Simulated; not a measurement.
# Current against voltage: bond stretched by 2.5 Å, between Ir atomic chains

Wanted: I(V), the voltage drop and T(E, V).

Program: an electronic-structure code. Level of theory: DFT PBE, plane waves, PAW; current against voltage, self-consistent under bias. Results are calculated unless marked as measured.

**1. The starting structure**

The cell holds 36 atoms: 36 Ir. Its edges and angles: a = 6.000 Å, b = 6.000 Å, c = 97.000 Å, α = 90.0°, β = 90.0°, γ = 90.0°. Electrodes: Ir atomic chain; the apex atoms were set 4.800 Å apart. Regions: lower lead, 18 atoms (18 Ir); upper lead, 18 atoms (18 Ir). Vacuum lies along a, b and c.

**2. Current against voltage**

Vacuum beyond both ends lets the two leads hold different Fermi levels, and the density is solved anew at each bias. Each lead has 18 atoms, since a wire screens slowly.

Input file input.yaml:

```yaml
crystal:
  lattice:
    - [6.0, 0.0, 0.0]
    - [0.0, 6.0, 0.0]
    - [0.0, 0.0, 97.0]
  atoms:
    - { symbol: Ir, position: [0.5, 0.5, 0.0], spin: 1.0 }
    - { symbol: Ir, position: [0.5, 0.5, 0.02371134], spin: 1.0 }
    - { symbol: Ir, position: [0.5, 0.5, 0.04742268], spin: 1.0 }
    - { symbol: Ir, position: [0.5, 0.5, 0.071134021], spin: 1.0 }
    - { symbol: Ir, position: [0.5, 0.5, 0.094845361], spin: 1.0 }
    - { symbol: Ir, position: [0.5, 0.5, 0.118556701], spin: 1.0 }
    - { symbol: Ir, position: [0.5, 0.5, 0.142268041], spin: 1.0 }
    - { symbol: Ir, position: [0.5, 0.5, 0.165979381], spin: 1.0 }
    - { symbol: Ir, position: [0.5, 0.5, 0.189690722], spin: 1.0 }
    - { symbol: Ir, position: [0.5, 0.5, 0.213402062], spin: 1.0 }
    - { symbol: Ir, position: [0.5, 0.5, 0.237113402], spin: 1.0 }
    - { symbol: Ir, position: [0.5, 0.5, 0.260824742], spin: 1.0 }
    - { symbol: Ir, position: [0.5, 0.5, 0.284536082], spin: 1.0 }
    - { symbol: Ir, position: [0.5, 0.5, 0.308247423], spin: 1.0 }
    - { symbol: Ir, position: [0.5, 0.5, 0.331958763], spin: 1.0 }
    - { symbol: Ir, position: [0.5, 0.5, 0.355670103], spin: 1.0 }
    - { symbol: Ir, position: [0.5, 0.5, 0.379381443], spin: 1.0 }
    - { symbol: Ir, position: [0.5, 0.5, 0.403092784], spin: 1.0 }
    - { symbol: Ir, position: [0.5, 0.5, 0.45257732], spin: 1.0 }
    - { symbol: Ir, position: [0.5, 0.5, 0.47628866], spin: 1.0 }
    - { symbol: Ir, position: [0.5, 0.5, 0.5], spin: 1.0 }
    - { symbol: Ir, position: [0.5, 0.5, 0.52371134], spin: 1.0 }
    - { symbol: Ir, position: [0.5, 0.5, 0.54742268], spin: 1.0 }
    - { symbol: Ir, position: [0.5, 0.5, 0.571134021], spin: 1.0 }
    - { symbol: Ir, position: [0.5, 0.5, 0.594845361], spin: 1.0 }
    - { symbol: Ir, position: [0.5, 0.5, 0.618556701], spin: 1.0 }
    - { symbol: Ir, position: [0.5, 0.5, 0.642268041], spin: 1.0 }
    - { symbol: Ir, position: [0.5, 0.5, 0.665979381], spin: 1.0 }
    - { symbol: Ir, position: [0.5, 0.5, 0.689690722], spin: 1.0 }
    - { symbol: Ir, position: [0.5, 0.5, 0.713402062], spin: 1.0 }
    - { symbol: Ir, position: [0.5, 0.5, 0.737113402], spin: 1.0 }
    - { symbol: Ir, position: [0.5, 0.5, 0.760824742], spin: 1.0 }
    - { symbol: Ir, position: [0.5, 0.5, 0.784536082], spin: 1.0 }
    - { symbol: Ir, position: [0.5, 0.5, 0.808247423], spin: 1.0 }
    - { symbol: Ir, position: [0.5, 0.5, 0.831958763], spin: 1.0 }
    - { symbol: Ir, position: [0.5, 0.5, 0.855670103], spin: 1.0 }
magnetization:
  spin_polarized: true
kpoints:
  mp_grid: { grid: [1, 1, 1] }
scf:
  occupations: { method: fermi_dirac, width: 0.1 }
hamiltonian:
  xc: pbe
output:
  current_voltage:
    leads: [[11, 12], [23, 24]]
    bias: [0.3, 0.6, 1.0, 1.5]
    electrode_ends: [17, 18]
    kmesh: [1, 1]
  write_potential: true
  write_density: true
  volumetric_format: npy
basis:
  ecutwfc: "340 eV"
```

On the command line:

```
$ dft run input.yaml --threads 8 --pin off --max-ram 16384MiB --backend cpu --events-out ev --progress --plain --runs-dir out
```

Numbers of over 12 decimals in the logs are rounded to 6 here.

What it wrote:

```text
Warning: basis.ecutwfc = 340 eV is below the records' recommended 420 eV, and the density's cutoff is lower with it unless basis.ecutrho_ratio is high enough to keep the records' density cutoff: compare with a run at a higher cutoff
Engine: dft, x86_64-unknown-linux-gnu
Pseudopotentials: kind: paw
Pseudopotential: Ir, paw, valence charge 17, recommended cutoff 420 eV (normal), Ir.paw
Functional definition: PBE
  parameter kappa = 0.804
  parameter beta = 0.066725
  exchange = pbe_x(kappa = kappa, mu = beta*pi^2/3)
  correlation = pbe_c(beta = beta)
Crystal: 36 atoms, lattice volume = 3492.000 Å³
Basis set: ecut = 340 eV, 49463 PW (Γ)
Bands: 389, of which v1, the nominal top of the filled ones, is band 306 counted from 1 (305 counted from 0)
Symmetry: 16 space group operations
Space group: P4/mmm (ITA 123), of the structure as read, at distance tolerance 1.5e-4 Å
Magnetic group: BNS 123.339 (UNI 999), of the structure as read, at distance tolerance 1.5e-4 Å
k-points: 1
Non-local potential: Ir, projectors of the file, l = 0: 3, l = 1: 2, l = 2: 2, l = 3: 1
PAW form: soft (Blöchl's): semilocal exchange-correlation on the pseudo side does not see the compensation charge
PAW one-centre angular grid: Ir, 590 points (default); XC on 64 Gauss nodes
Initial density: superposition of atomic densities (neutral atoms: chi_scale 0, normalization atom)
Starting moments: Σ|m| = 36 μB on 36 of 36 sites
Initial wavefunctions: pseudopotential atomic-orbital guess
Functional: x = pbe(κ = 0.804, μ = 0.219515), c = pbe(β = 0.066725)
iter 1 solved again at ethr=2.23e-3 eV; its pass at ethr=3.10e-3 eV (dr2=1.36e1 eV) is discarded
SCF iter   1: F=—  HF=-429516.940180 eV  |F-HF|=—  |Δ(HF+E_count)|=         —  Δρ=1.36e-2 (↑1.36e-2 ↓9.58e-3)  dr2=1.38e1  dr2_m=2.17e0  M=31.797 μB ∫|m|=31.887 μB  β_m=0.30  ethr=2.23e-3  ⟨swp⟩=6.5  Hψ=3951  notcnv=0
Mixer restart at iter 1: flushing history
preconditioner: auto → none  [metal: Δε(μ)=0.075 eV  Ē_g=4.437 eV  σ=0.100 eV  W_gap=0.18  n_scr=454 (ndim 8)  ℏωp=11.3 eV  f_vac=0.595  D(μ)=91.91/eV (n_scr^D=574)  sad-step TF]
SCF iter   2: F=—  HF=-429524.382948 eV  |F-HF|=—  |Δ(HF+E_count)|=    7.44e0  Δρ=1.01e-2 (↑1.01e-2 ↓7.61e-3)  dr2=1.14e1  dr2_m=1.21e0  M=31.026 μB ∫|m|=31.165 μB  β_m=0.50  ethr=2.23e-3  ⟨swp⟩=1.0  Hψ=896  notcnv=0
SCF iter   3: F=—  HF=-429611.559558 eV  |F-HF|=—  |Δ(HF+E_count)|=    8.72e1  Δρ=4.24e-2 (↑1.95e-2 ↓4.24e-2)  dr2=1.20e4  dr2_m=6.25e0  M=31.170 μB ∫|m|=31.483 μB  β_m=0.26  ethr=1.87e-3  ⟨swp⟩=12.5  Hψ=4511  notcnv=0  defer=56  recentre
SCF iter   4: F=—  HF=-429541.665980 eV  |F-HF|=—  |Δ(HF+E_count)|=    6.99e1  Δρ=1.78e-2 (↑6.75e-3 ↓1.78e-2)  dr2=3.67e3  dr2_m=1.61e0  M=27.385 μB ∫|m|=27.743 μB  β_m=0.18  ethr=1.87e-3  ⟨swp⟩=6.0  Hψ=2388  notcnv=0  defer=33
SCF iter   5: F=—  HF=-429562.415479 eV  |F-HF|=—  |Δ(HF+E_count)|=    2.07e1  Δρ=3.33e-2 (↑1.26e-2 ↓3.33e-2)  dr2=1.54e4  dr2_m=5.12e0  M=25.191 μB ∫|m|=25.892 μB  β_m=0.09  ethr=1.87e-3  ⟨swp⟩=5.0  Hψ=1135  notcnv=0  defer=64  recentre
SCF iter   6: F=—  HF=-429535.055713 eV  |F-HF|=—  |Δ(HF+E_count)|=    2.74e1  Δρ=4.53e-3 (↑2.10e-3 ↓4.53e-3)  dr2=3.93e1  dr2_m=2.10e-1  M=27.306 μB ∫|m|=27.722 μB  β_m=0.07  ethr=1.87e-3  ⟨swp⟩=4.0  Hψ=1114  notcnv=0  defer=46
SCF iter   7: F=—  HF=-429534.820074 eV  |F-HF|=—  |Δ(HF+E_count)|=         —  Δρ=2.84e-3 (↑2.29e-3 ↓2.84e-3)  dr2=2.13e0  dr2_m=1.31e-1  M=26.879 μB ∫|m|=27.315 μB  β_m=0.07  ethr=1.87e-3  ⟨swp⟩=1.0  Hψ=896  notcnv=0  defer=42
Mixer restart at iter 7: flushing history
[...]
iteration 54: the SCF's residuals had fallen too slowly under its mixing. It goes on by minimising its free energy, and can end on another state than longer mixing would; under `scf.algorithm: density_mixing` no SCF does so, but by `scf.convergence.dm_fallback`
[...]
bias +0 V, iteration  7: dr2 6.05e-1 eV, mean Fermi level -1.1718 eV
bias +0 V, iteration  8: dr2 3.42e-1 eV, mean Fermi level -1.1743 eV
bias +0 V, iteration  9: dr2 9.93e-2 eV, mean Fermi level -1.1743 eV
bias +0 V, iteration 10: dr2 9.05e-2 eV, mean Fermi level -1.1744 eV
bias +0 V, iteration 11: dr2 9.13e-2 eV, mean Fermi level -1.1738 eV
bias +0 V, iteration 12: dr2 1.98e-2 eV, mean Fermi level -1.1734 eV
bias +0 V, iteration 13: dr2 1.45e-3 eV, mean Fermi level -1.1733 eV
bias +0 V, iteration 14: dr2 9.12e-3 eV, mean Fermi level -1.1734 eV
[...]
bias +1.5 V, iteration 23: dr2 2.28e-7 eV, mean Fermi level -1.1709 eV
bias +1.5 V, iteration 24: dr2 3.01e-7 eV, mean Fermi level -1.1709 eV
bias +1.5 V, iteration 25: dr2 1.34e-7 eV, mean Fermi level -1.1709 eV
bias +1.5 V, iteration 26: dr2 2.10e-7 eV, mean Fermi level -1.1709 eV
bias +1.5 V, iteration 27: dr2 7.32e-8 eV, mean Fermi level -1.1709 eV
transmission: 12 of 108 steps passed
transmission: 24 of 108 steps passed
[...]
transmission: 112 of 112 steps passed
WARN: The output density's exchange-correlation potential varies sharply where the density is thin. Do not read a vacuum level from v_tot or v_xc, or from such a field of the output density. On a cell that repeats whose density bears no net charge and no dipole along the vacuum's axis use v_es (v_loc + v_h of the components); under efield.dipole_correction with no amplitude use v_es + v_field, which holds any externa [...]
SCF converged after 67 iterations
Stability not told: the SCF's own minimisation came to no verdict on its close, and a probe of this close gave no reading; the lowest value that the minimisation read is 4.3e-1 (residual 4.0e-1): no lower mode is shown, and none is ruled out
Magnetization: 24.6997 μB (318.3498 up, 293.6502 down)
Absolute magnetization: 25.4223 μB (∫|ρ↑−ρ↓|, with the PAW one-centre terms)
Spin contamination: 0.3781 ħ² per cell (⟨S²⟩ above its minimum at these occupations)
Per-site moments (μB) at R_I (Å): [(0.964387, 0.948750), (0.565246, 0.948750), (0.195331, 0.948750), (0.431765, 0.948750), (0.578386, 0.948750), (0.407868, 0.948750), (0.357698, 0.948750), (0.469238, 0.948750), (0.440482, 0.948750), (0.440807, 0.948750), (0.469373, 0.948750), (0.357513, 0.948750), (0.407597, 0.948750), (0.578543, 0.948750), (0.432572, 0.948750), (0.195101, 0.948750), (0.564909, 0.948750), (0.967696,  [...]
Free energy (F): -429534.928286 eV
Harris-Foulkes:  -429534.928286 eV  (|F-HF|=1.76e-8)
Internal energy: -429532.023281 eV  (E = F + TS)
E sigma→0 (E₀):  -429533.475783 eV
Entropy (-TS):   -2.905005 eV (-80.695 meV/atom)
Fermi energy:    -1.182818 eV
--- Per-component energies (eV) ---
  E_band       = -18413.424906
  E_kinetic    = 22276.015253
  E_local      = -324749.528990  (includes V_loc(G=0)·N_el)
  E_nonlocal   = 2750.113532
  E_hartree    = 150136.163322
  E_xc         = -9473.602982
  E_vxc        = -10559.716479  (∫ρ·V_xc dr)
  E_paw        = -332077.288315  (= ΣΔE_a)
  E_vpaw       = -8402.602055  (= ΣTr[D̂ρ^β])
  E_aug_tail   = 0.018415  (compensation charges beyond the density's cutoff)
  E_ewald      = 61606.086484
  E_smearing   = -2.905005  (= −TS)
  E_closure    = 0.000000  (closes the sum)
  Σ components = -429534.928286   (vs F -429534.928286, Δ=0.00e0)
--- Band table (eV) ---
  k-point 0 ↑: bands = [... 302 lower, -1.5478, -1.5476, -1.5431, -1.5431, -1.4938, -1.4936, -1.4908, -1.4908, ... 79 higher]
  k-point 0 ↓: bands = [... 302 lower, -1.0353, -1.0346, -1.0106, -1.0073, -0.9849, -0.9842, -0.9777, -0.9777, ... 79 higher]
--- Current–voltage curve ---
  leads      : [11, 12] from 0.00 to 39.10 and [23, 24] from 43.90 to 83.00 Å, reservoirs outside 24.88 and 58.12
  electrodes : end at 39.10 and 43.90 Å
  density    : 436 bands, filled at a thermal energy of 2.585e-2 eV; current at 300 K
  bias (V)   current (A)   every other point   every other energy   edges, levels   drop (V)   electrons moved   misfit (meV)   iterations
        +0      0.0000e0                   -             0.0000e0        0.0000e0     +0.000            0.00e0          100.7   39
      +0.3     2.5951e-6                   -            2.5952e-6      1.8422e-13     +0.292           1.65e-2          100.1   31
      +0.6     5.2002e-6                   -            5.1999e-6      7.7868e-12     +0.583           3.27e-2           99.6   17
        +1     8.5745e-6                   -            8.5750e-6      1.5351e-10     +0.972           5.48e-2           98.4   23
      +1.5     1.2484e-5                   -            1.2484e-5      2.2259e-12     +1.458           8.22e-2           98.5   27
  At 0 V the conductance is 8.6579e-6 S, 2.4050e13 S/m².
```

Elapsed: 18 min, on 8 threads of AMD EPYC 9B45 (Zen 5), shared host; peak memory 9.6 GiB; 2.2 h of CPU time.

The column dr2 measures how far the density is from self-consistency, as an energy; F and HF (Harris–Foulkes) agree once it is small.

Numbers from this step:

| Property | Result |
| --- | --- |
| conductance at zero bias | 0.1117 G₀ |
| current at the highest bias | 12.48 μA |
| largest misfit of the leads | 100.7 meV |

Cell area 36.000 Å^2. The current through one cell by bias:

```tsv
bias (V)	current (μA)	current ampere up (μA)	current ampere dn (μA)
0.000	0	0	0
0.300	2.60	1.34	1.25
0.600	5.20	2.71	2.49
1.000	8.57	4.53	4.04
1.500	12.5	6.77	5.71
```

Bias 0 V. Table of transmission and channels at 0 V by energy, zero at the mean Fermi level:

```tsv
energy (eV)	transmission, up	transmission, down	channels left up	channels left dn	channels right up	channels right dn
-0.259	0.108	0.0873	6	6	6	6
-0.233	0.108	0.0896	5	6	5	6
-0.207	0.109	0.0919	4	6	4	6
-0.181	0.109	0.0941	4	6	4	6
-0.155	0.110	0.0964	4	6	4	6
-0.129	0.111	0.0986	4	6	4	6
-0.103	0.112	0.101	4	6	4	6
-0.078	0.112	0.103	4	6	4	6
-0.052	0.113	0.105	4	6	4	6
-0.026	0.114	0.107	4	6	4	6
0.000	0.115	0.108	4	6	4	6
0.026	0.116	0.110	4	6	4	6
0.052	0.117	0.112	4	6	4	6
0.078	0.118	0.114	4	6	4	6
0.103	0.119	0.116	4	6	4	6
0.129	0.120	0.118	4	6	4	6
0.155	0.121	0.121	4	6	4	6
0.181	0.123	0.125	4	6	4	6
0.207	0.124	0.131	4	6	4	6
0.233	0.125	0.129	4	6	4	6
0.259	0.126	0.129	4	4	4	4
```

Bias 0.6 V. Transmission and channels at 0.6 V against energy, zero at the mean Fermi level:

```tsv
energy (eV)	transmission, up	transmission, down	channels left up	channels left dn	channels right up	channels right dn
-0.569	0.0940	0.0663	6	6	6	6
-0.517	0.0958	0.0693	6	6	5	6
-0.465	0.0978	0.0723	6	6	4	6
-0.388	0.101	0.0770	6	6	4	6
-0.336	0.104	0.0802	6	6	4	6
-0.284	0.106	0.0835	6	6	4	6
-0.233	0.108	0.0870	6	6	4	6
-0.181	0.110	0.0907	6	6	4	6
-0.103	0.113	0.0972	6	6	4	6
-0.052	0.115	0.101	6	6	4	5
0.000	0.117	0.106	6	6	4	4
0.052	0.118	0.111	5	6	4	4
0.103	0.120	0.116	4	6	4	4
0.181	0.123	0.124	4	6	4	4
0.233	0.125	0.129	4	6	4	4
0.284	0.127	0.133	4	6	4	4
0.336	0.130	0.136	4	6	4	4
0.388	0.133	0.139	4	6	4	4
0.465	0.138	0.142	4	6	3	4
0.517	0.141	0.144	4	6	3	4
0.569	0.144	0.146	4	4	3	4
```

Bias 1.5 V. The transmission and channels at 1.5 V by energy, zero at the mean Fermi level:

```tsv
energy (eV)	transmission, up	transmission, down	channels left up	channels left dn	channels right up	channels right dn
-1.008	0.0583	0.0350	4	4	6	6
-0.905	0.0609	0.0396	6	4	4	6
-0.801	0.0671	0.0460	6	4	4	6
-0.698	0.0754	0.0534	6	4	4	6
-0.595	0.0839	0.0613	6	4	4	6
-0.491	0.0910	0.0693	6	6	4	4
-0.388	0.0964	0.0775	6	6	4	4
-0.310	0.0995	0.0836	6	6	4	4
-0.207	0.104	0.0911	6	6	4	4
-0.103	0.109	0.0967	6	6	4	4
0.000	0.115	0.100	6	6	3	4
0.103	0.122	0.103	6	6	3	4
0.207	0.129	0.109	6	6	3	4
0.310	0.135	0.117	6	6	3	4
0.388	0.139	0.112	6	6	3	3
0.491	0.144	0.123	6	6	3	3
0.595	0.149	0.133	4	6	3	3
0.698	0.155	0.144	4	6	3	3
0.801	0.162	0.156	4	6	3	3
0.905	0.170	0.168	4	6	3	3
1.008	0.179	0.182	4	4	3	3
```

Table of Hartree potential energy less that at 0 V, planar mean by z:

```tsv
z (Å)	0.3 V (eV)	0.6 V (eV)	1 V (eV)	1.5 V (eV)
-5	0.0487	0.0988	0.167	0.251
0	0.146	0.292	0.488	0.732
5	0.149	0.300	0.500	0.750
10	0.148	0.296	0.495	0.744
15	0.146	0.291	0.487	0.730
20	0.145	0.289	0.482	0.723
25	0.146	0.292	0.485	0.726
30	0.146	0.291	0.483	0.724
35	0.145	0.290	0.484	0.723
40	0.107	0.214	0.360	0.543
45	-0.135	-0.269	-0.450	-0.676
50	-0.146	-0.292	-0.489	-0.734
55	-0.148	-0.295	-0.494	-0.741
60	-0.147	-0.294	-0.489	-0.736
65	-0.147	-0.293	-0.490	-0.736
70	-0.147	-0.295	-0.492	-0.737
75	-0.148	-0.297	-0.495	-0.742
80	-0.148	-0.297	-0.495	-0.742
85	-0.118	-0.236	-0.393	-0.588
```

The electron density less that at 0 V, planar mean (0.3 V) oscillates, so the rows of the table below give means over windows of 5 Å about each position, cut where the curve ends. Its first 14 maxima inside the range that stand out by 2 % of the span (Å: e/Å³): -0.8: 6.6e-5, 2.8: 6.9e-6, 7.0: 7.1e-6, 9.2: 9.0e-6, 11.5: 1.2e-5, 13.8: 1.6e-5, 16.0: 1.6e-5, 18.3: 1.6e-5, 20.6: 1.8e-5, 23.2: 2.6e-5, 25.4: 2.2e-5, 27.0: 1.5e-5, 29.6: 1.0e-5, 32.2: 4.4e-5. Its first 14 minima: 1.1: -9.9e-6, 5.7: -6.3e-6, 7.9: -7.2e-6, 10.5: -1.1e-5, 12.8: -9.8e-6, 15.1: -1.5e-5, 17.3: -1.3e-5, 19.6: -1.8e-5, 21.9: -2.7e-5, 23.8: -7.7e-6, 26.4: -3.4e-5, 29.0: -1.6e-5, 30.9: -2.5e-5, 33.5: -3.5e-5.

Table of electron density less that at 0 V, planar mean by z; means over each step:

```tsv
z (Å)	0.3 V (e/Å³)	0.6 V (e/Å³)	1 V (e/Å³)	1.5 V (e/Å³)
-5	1.2e-6	2.7e-6	5.0e-6	7.6e-6
0	2.4e-5	4.8e-5	8.0e-5	1.2e-4
5	1.9e-6	3.8e-6	6.0e-6	8.9e-6
10	-7.5e-8	9.0e-8	8.0e-7	1.6e-6
15	-9.1e-7	-1.9e-6	-2.5e-6	-3.8e-6
20	-2.2e-6	-4.8e-6	-8.1e-6	-1.3e-5
25	1.7e-6	3.7e-6	5.8e-6	8.6e-6
30	3.2e-6	6.2e-6	1.0e-5	1.6e-5
35	5.0e-6	1.0e-5	1.6e-5	2.4e-5
40	6.8e-5	1.3e-4	2.3e-4	3.4e-4
45	-7.4e-5	-1.5e-4	-2.5e-4	-3.7e-4
50	-1.3e-6	-2.6e-6	-4.0e-6	-6.7e-6
55	1.4e-6	2.0e-6	2.8e-6	5.4e-6
60	-1.3e-6	-2.3e-6	-3.3e-6	-6.7e-6
65	-1.0e-6	-2.3e-6	-3.4e-6	-4.6e-6
70	8.5e-7	1.6e-6	1.8e-6	3.0e-6
75	7.8e-8	7.8e-7	1.9e-6	3.6e-6
80	-1.0e-6	-2.8e-6	-5.0e-6	-7.5e-6
85	-2.5e-5	-5.1e-5	-8.4e-5	-1.3e-4
```

By hand: at 1.5 V the window reaches from -0.75 to 0.75 eV, and the mean transmission a spin over it is 0.107. With sharp Fermi edges I = G0 × V × T̄ = 77.48 μS × 1.5 V × 0.107 = 12.5 μA, against 12.5 μA from the program at 300 K.

The zero-bias conductance is 0.112 G₀; current over voltage goes 0.112 at +0.3 V, 0.112 at +0.6 V, 0.111 at +1 V and 0.107 at +1.5 V in the same unit. The leads' misfit reaches 101 meV.

**3. Results**

- conductance at zero bias: 0.112 G₀
- current at +0.3 V: 2.60 μA
- current at +0.6 V: 5.20 μA
- current at +1 V: 8.57 μA
- current at +1.5 V: 12.5 μA

**Reading.** The junction conducts 0.112 G₀ at zero bias and carries 12.5 μA at 1.50 V. At 1.50 V the current is 0.96 times what the zero-bias conductance would give; over all biases of the sweep that ratio lies between 0.96 and 1.0, so the junction is nearly ohmic. Of the 1.50 V, 1.46 V drops at the junction and the rest at the reservoirs. The leads' misfit reaches 101 meV, above the few hundredths of an eV that the manual allows, so the currents are rough. A wire screens slowly, so the current depends on the leads' length and the box width; neither was converged here. Transport is coherent and elastic here: the atoms are frozen, so scattering by vibrations plays no part. Spin-orbit coupling is left out, which matters for the bands of heavy atoms. A cutoff under the files' recommended one was taken to save time; its effect on T(E) was not tested here.

[Logs are printed without paths, hosts, clocks, repeated set-up lines and the standing remarks that a program may print on its own settings, such as how far it seeks lower states.]

[Hosts, paths, dates, database ids (printed as entryN), source tags and the programs' standing remarks are cut or masked in the printed files.]
